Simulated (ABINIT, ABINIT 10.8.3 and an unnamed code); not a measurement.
**AlGaP2 (zincblende [001] superlattice) (P-4m2): one GW calculation in two programs**

Wanted: a cross-check of GW on AlGaP2 (zincblende [001] superlattice) (P-4m2) between programs and kinds of potentials.

Main program and level: ABINIT 10.8.3 and the unnamed code; LDA and many-body steps on it, plane waves.

The structure was built from a prototype and need not be the compound's stable phase.

## Step 1: The structure

It takes space group P-4m2 (No. 115, tetragonal). The conventional cell has a = 3.832 Å, b = 3.832 Å, c = 5.405 Å, α = 90.00°, β = 90.00°, γ = 90.00°. Ga has 4 P at 2.34 Å nearest. P has 2 Ga at 2.34 Å and 2 Al at 2.35 Å nearest. Nearest to Al lie 4 P at 2.35 Å. It derives from GaP. Farther neighbours are not listed.

The structure was relaxed with LDA. The structure type comes from a generator and need not be one that this composition takes. The runs that relaxed it are not among those shown.

## Step 2: Empty states on the mesh, 4×4×4 mesh, 317 bands

This step: ABINIT 10.8.3; DFT, LDA, plane waves, norm-conserving pseudopotentials.

The sums over transitions need many empty states on a uniform mesh; this step solves for them.

run.abi reads:

```
acell 3*1.0 Angstrom
rprim 
  3.831797478269 -0.000000000000 -0.000000000000
  -0.000000000000 3.831797478269 0.000000000000
  -0.000000000000 0.000000000000 5.404841216857
ntypat 3
znucl 31 15 13
natom 4
typat 1 2 3 2
xred 
  -0.000000000000 -0.000000000000 0.125000000000
  0.500000000000 -0.000000000000 0.374237784154
  0.500000000000 0.500000000000 0.625000000000
  -0.000000000000 0.500000000000 0.875739439871
pp_dirpath "pseudos"
pseudos "Ga.upf, P.upf, Al.upf"
ecut 45
ngkpt 4 4 4
nshiftk 1
shiftk 0 0 0
kptopt 1
chksymbreak 0
iscf -2
irdden 1
istwfk *1
nband 317
nbdbuf 28
tolwfr 1e-09
nstep 60
prtvol 0
indata_prefix "in"
outdata_prefix "out"
tmpdata_prefix "tmp"
```

On the command line:

```bash
$ OMP_NUM_THREADS=1 mpirun -n 4 abinit run.abi > log
```

Numbers of over 12 decimals in the logs are rounded to 6 here.

The log of the run:

```text
.Version 10.8.3 of ABINIT. v10.8.2 released Aug 2026.

 Symmetries : space group Pm m 2 (# 25); Bravais oP (primitive ortho.)
[... echo of the input left out ...]
== DATASET  1 ==================================================================
-   mpi_nproc: 4, omp_nthreads: 1 (-1 if OMP is not activated)

--- !DatasetInfo
iteration_state: {dtset: 1, }
dimensions: {natom: 4, nkpt: 27, mband: 317, nsppol: 1, nspinor: 1, nspden: 1, mpw: 7774, }
cutoff_energies: {ecut:  45.0, pawecutdg:  -1.0, }
[...]
4.72649    4.73636    4.73637    4.75309    4.75452    4.75453    4.75492    4.76149
   4.79955    4.81369    4.81370    4.81571    4.82716    4.83215    4.84694    4.86818
   4.87143    4.87371    4.87461    4.87701    4.88369
 prteigrs : prtvol=0 or 1, do not print more k-points.

== END DATASET(S) ==============================================================
================================================================================

 -outvars: echo values of variables after computation  --------
            nband         317
             nkpt          27
          spgroup          25
 [... the other variables as echoed above ...]

 Calculation completed.
```

The job ended after 18 min (4 MPI ranks of Arm Neoverse V1, shared host; peak memory 1.4 GiB; 73 min of CPU time).

This step gave:

```
gap                                                           : 1.439 eV
k of the valence top                                          : 0, 0, 0
k of the conduction bottom                                    : 0.5, 0.5, 0
least direct gap                                              : 1.495 eV
k points computed                                             : 27
lowest point of the top converged band, above the valence top : 119.0694 eV
```

On this mesh the gap is 1.439 eV.

The density comes from a self-consistent run that is not shown.

## Step 3: Screening, 4×4×4 mesh, 128 bands, screening to 176.9 eV

The RPA dielectric matrix is built and inverted for each q.

This step: RPA screening on LDA, plane waves, norm-conserving pseudopotentials.

Edit run.abi of step 2 so:

```diff
@@ -22,10 +22,11 @@
 chksymbreak 0
-iscf -2
-irdden 1
 istwfk *1
-nband 317
-nbdbuf 28
-tolwfr 1e-09
-nstep 60
-prtvol 0
+occopt 1
+irdwfk 1
+optdriver 3
+nband 128
+ecuteps 6.5
+inclvkb 2
+awtr 1
+symchi 1
 indata_prefix "in"
```

The log of the run:

```text
.Version 10.8.3 of ABINIT. v10.8.2 released Aug 2026.

 Symmetries : space group Pm m 2 (# 25); Bravais oP (primitive ortho.)
[... echo of the input left out ...]
== DATASET  1 ==================================================================
-   mpi_nproc: 4, omp_nthreads: 1 (-1 if OMP is not activated)

--- !DatasetInfo
iteration_state: {dtset: 1, }
dimensions: {natom: 4, nkpt: 27, mband: 128, nsppol: 1, nspinor: 1, nspden: 1, mpw: 7774, }
cutoff_energies: {ecut:  45.0, pawecutdg:  -1.0, }
electrons: {nelect:   3.40000000E+01, charge:   0.00000000E+00, occopt:   1.00000000E+00, tsmear:   1.00000000E-02, }

 SCREENING: Calculation of the susceptibility and dielectric matrices

 Based on a program developped by R.W. Godby, V. Olevano, G. Onida, and L. Reining.
 Incorporated in ABINIT by V. Olevano, G.-M. Rignanese, and M. Torrent.
.Using double precision arithmetic ; gwpc =  8

[... cell and pseudopotentials left out ...]
--------------------------------------------------------------------------------

 ==== K-mesh for the wavefunctions ====
 Number of points in the irreducible wedge :    27
[... list of points left out ...]
 Together with  4 symmetry operations and time-reversal symmetry
 yields    64 points in the full Brillouin Zone.

 ==== Q-mesh for the screening function ====
 Number of points in the irreducible wedge :    27
[... list of points left out ...]
 Together with  4 symmetry operations and time-reversal symmetry
 yields    64 points in the full Brillouin Zone.

 setmesh: FFT mesh size selected  =    32x   32x   45
          total number of points  =        46080

 vcoul_init : cutoff-mode = AUXILIARY_FUNCTION
 q-points for optical limit:   1
     1)      0.000010    0.000020    0.000030

- screening: taking advantage of time-reversal symmetry
- Maximum band index for partially occupied states nbvw = 17
- Remaining bands to be divided among processors   nbcw = 111
- Number of bands treated by each node ~27

 Number of electrons calculated from density =   34.0000; Expected =   34.0000
 average of density, n =  0.063488
 r_s =    1.5550
 omega_plasma =   24.3054 [eV]

 calculating chi0 at frequencies [eV] :
  1    0.000000E+00    0.000000E+00
  2    0.000000E+00    2.430540E+01

--------------------------------------------------------------------------------
  q-point number  1        q = ( 0.000000, 0.000000, 0.000000) [r.l.u.]
--------------------------------------------------------------------------------
[... chi0 elements left out ...]
 For q-point:  0.000010 0.000020 0.000030
  dielectric constant =  11.0612
  dielectric constant without local fields =  12.3883

  Average fulfillment of the sum rule on Im[epsilon] for q-point    1 :     48.35  [%]
[... wings left out ...]
  q-point number  2        q = ( 0.250000, 0.000000, 0.000000) [r.l.u.]
--------------------------------------------------------------------------------
[... chi0 elements left out ...]
  Average fulfillment of the sum rule on Im[epsilon] for q-point    2 :     52.91  [%]

 [... 25 further q-points ...]
```

It took 13 min on 4 MPI ranks; peak memory 4.4 GiB.

Numbers from this step:

```
ε∞ with local fields, on this mesh, along the program's q direction : 11.06
the same without local fields                                       : 12.39
plasma frequency                                                    : 24.31 eV
plane waves in the screening matrix                                 : 403
```

Local fields lower ε∞ by 11 %. On a Γ-centred mesh this coarse the value itself is usually too large, while a short band sum pulls it down.

## Step 4: ABINIT, norm-conserving, Godby-Needs plasmon pole

The self-energy is evaluated for the states that the input lists, and the levels follow from it, in one-shot runs by the linearised quasiparticle equation.

This step: G0W0 on LDA, plane waves, norm-conserving pseudopotentials.

Edit run.abi of step 3 so:

```diff
@@ -25,8 +25,17 @@
 irdwfk 1
-optdriver 3
+optdriver 4
 nband 128
+gwcalctyp 0
+ecutsigx 45
+symsigma 1
+nkptgw 2
+kptgw 
+  0.0000000000 0.0000000000 0.0000000000
+  0.5000000000 0.5000000000 0.0000000000
+bdgw 
+  16 19
+  15 19
 ecuteps 6.5
-inclvkb 2
-awtr 1
-symchi 1
+irdscr 1
+ppmodel 1
 indata_prefix "in"
```

The log of the run:

```text
.Version 10.8.3 of ABINIT. v10.8.2 released Aug 2026.

 Symmetries : space group Pm m 2 (# 25); Bravais oP (primitive ortho.)
[... echo of the input left out ...]
== DATASET  1 ==================================================================
-   mpi_nproc: 4, omp_nthreads: 1 (-1 if OMP is not activated)

--- !DatasetInfo
iteration_state: {dtset: 1, }
dimensions: {natom: 4, nkpt: 27, mband: 128, nsppol: 1, nspinor: 1, nspden: 1, mpw: 7774, }
cutoff_energies: {ecut:  45.0, pawecutdg:  -1.0, }
electrons: {nelect:   3.40000000E+01, charge:   0.00000000E+00, occopt:   1.00000000E+00, tsmear:   1.00000000E-02, }

 SIGMA: Calculation of the GW corrections

 Based on a program developped by R.W. Godby, V. Olevano, G. Onida, and L. Reining.
 Incorporated in ABINIT by V. Olevano, G.-M. Rignanese, and M. Torrent.
.Using double precision arithmetic ; gwpc =  8

[... cell and pseudopotentials left out ...]
--------------------------------------------------------------------------------

 ==== K-mesh for the wavefunctions ====
 Number of points in the irreducible wedge :    27
[... list of points left out ...]
 Together with  4 symmetry operations and time-reversal symmetry
 yields    64 points in the full Brillouin Zone.

 ==== Q-mesh for screening function ====
 Number of points in the irreducible wedge :    27
[... list of points left out ...]
 Together with  4 symmetry operations and time-reversal symmetry
 yields    64 points in the full Brillouin Zone.

 vcoul_init : cutoff-mode = AUXILIARY_FUNCTION
 q-points for optical limit:   1
     1)      0.000010    0.000020    0.000030
 setmesh: FFT mesh size selected  =    45x   45x   64
          total number of points  =       129600

 Number of electrons calculated from density =   34.0000; Expected =   34.0000
 average of density, n =  0.063488
 r_s =    1.5550
 omega_plasma =   24.3054 [eV]

 === KS Band Gaps ===
  >>>> For spin  1
   Minimum direct gap =   1.4953 [eV], located at k-point      :   0.0000  0.0000  0.0000
   Fundamental gap    =   1.4395 [eV], Top of valence bands at :   0.0000  0.0000  0.0000
                                       Bottom of conduction at :   0.5000  0.5000  0.0000
 SIGMA fundamental parameters:
 PLASMON POLE MODEL  1
 number of plane-waves for SigmaX                 7731
 number of plane-waves for SigmaC and W            403
 number of plane-waves for wavefunctions          7731
 number of bands                                   128
 number of independent spin polarizations            1
 number of spinorial components                      1
 number of k-points in IBZ                          27
 number of q-points in IBZ                          27
 number of symmetry operations                       4
 number of k-points in BZ                           64
 number of q-points in BZ                           64
 number of frequencies for dSigma/dE                 9
 frequency step for dSigma/dE [eV]                0.25
 number of omega for Sigma on real axis              0
 max omega for Sigma on real axis  [eV]           0.00
 zcut for avoiding poles [eV]                     0.10

 EPSILON^-1 parameters (SCR file):
 dimension of the eps^-1 matrix on file            403
 dimension of the eps^-1 matrix used               403
 number of plane-waves for wavefunctions          7731
 number of bands                                   128
 number of q-points in IBZ                          27
 number of frequencies                               2
 number of real frequencies                          1
 number of imag frequencies                          1

 matrix elements of self-energy operator (all in [eV])

 Perturbative Calculation

--- !SelfEnergy_ee
iteration_state: {dtset: 1, }
kpoint     : [   0.000,    0.000,    0.000, ]
spin       : 1
KS_gap     :    1.495
QP_gap     :    2.316
Delta_QP_KS:    0.821
data: !SigmaeeData |
     Band     E0 <VxcDFT>   SigX SigC(E0)      Z dSigC/dE  Sig(E)    E-E0       E
       16   4.796 -12.580 -14.635   1.332   0.774  -0.292 -13.140  -0.559   4.236
       17   4.796 -12.580 -14.635   1.332   0.774  -0.292 -13.140  -0.560   4.237
       18   6.291  -9.593  -5.643  -3.622   0.798  -0.253  -9.331   0.261   6.553
       19   6.525 -11.318  -6.997  -3.635   0.793  -0.261 -10.774   0.544   7.069

--- !SelfEnergy_ee
iteration_state: {dtset: 1, }
kpoint     : [   0.500,    0.500,    0.000, ]
spin       : 1
KS_gap     :    3.850
QP_gap     :    4.856
Delta_QP_KS:    1.006
data: !SigmaeeData |
     Band     E0 <VxcDFT>   SigX SigC(E0)      Z dSigC/dE  Sig(E)    E-E0       E
       15   2.327 -11.480 -14.308   2.048   0.764  -0.309 -12.076  -0.596   1.731
       16   2.327 -11.480 -14.308   2.048   0.764  -0.309 -12.076  -0.596   1.731
       17   2.386 -10.990 -14.055   2.101   0.762  -0.312 -11.725  -0.735   1.650
       18   6.236  -9.313  -5.401  -3.574   0.801  -0.248  -9.042   0.271   6.506
       19   6.236  -9.313  -5.401  -3.574   0.801  -0.248  -9.042   0.271   6.506

== END DATASET(S) ==============================================================
================================================================================

 -outvars: echo values of variables after computation  --------
           etotal      0.0000000000E+00
            nband         128
             nkpt          27
          spgroup          25
 [... the other variables as echoed above ...]

 Calculation completed.
```

Run time: 70 s. Hardware: 4 MPI ranks; peak memory 4.2 GiB.

Numbers from this step:

* G0W0 gap on the points computed: 2.269 eV
* starting gap on the mesh: 1.439 eV
* k of the valence top: 0, 0, 0
* k of the conduction bottom: 0.5, 0.5, 0
* Z at the valence top: 0.774
* Z at the conduction bottom: 0.801
* least direct G0W0 gap on the computed points: 2.316 eV

The gap on the mesh goes from 1.44 eV to 2.27 eV, a correction of +0.83 eV.

[end of part 1 of 2]

[Paths, hosts, dates, memory and timing lines, banners, echoed tables and standing remarks are left out of the program output.]

[Logs are printed without paths, hosts, clocks, repeated set-up lines and the standing remarks that a program may print on its own settings, such as how far it seeks lower states.]

[Runs of the session that timed out or met a known fault of the program may be left out.]

[Hosts, paths, dates, database ids (printed as entryN), source tags and the programs' standing remarks are cut or masked in the printed files.]

[G0W0 gaps are taken among the corrected bands and points alone; a level outside them can change the order at an edge.]

[Where the unnamed code stands beside ABINIT at settings called matched, ABINIT's density can come from a denser mesh and the files from another edition; pairs whose starting gaps differed by over 0.03 eV were left out, so agreement reads better than it is.]
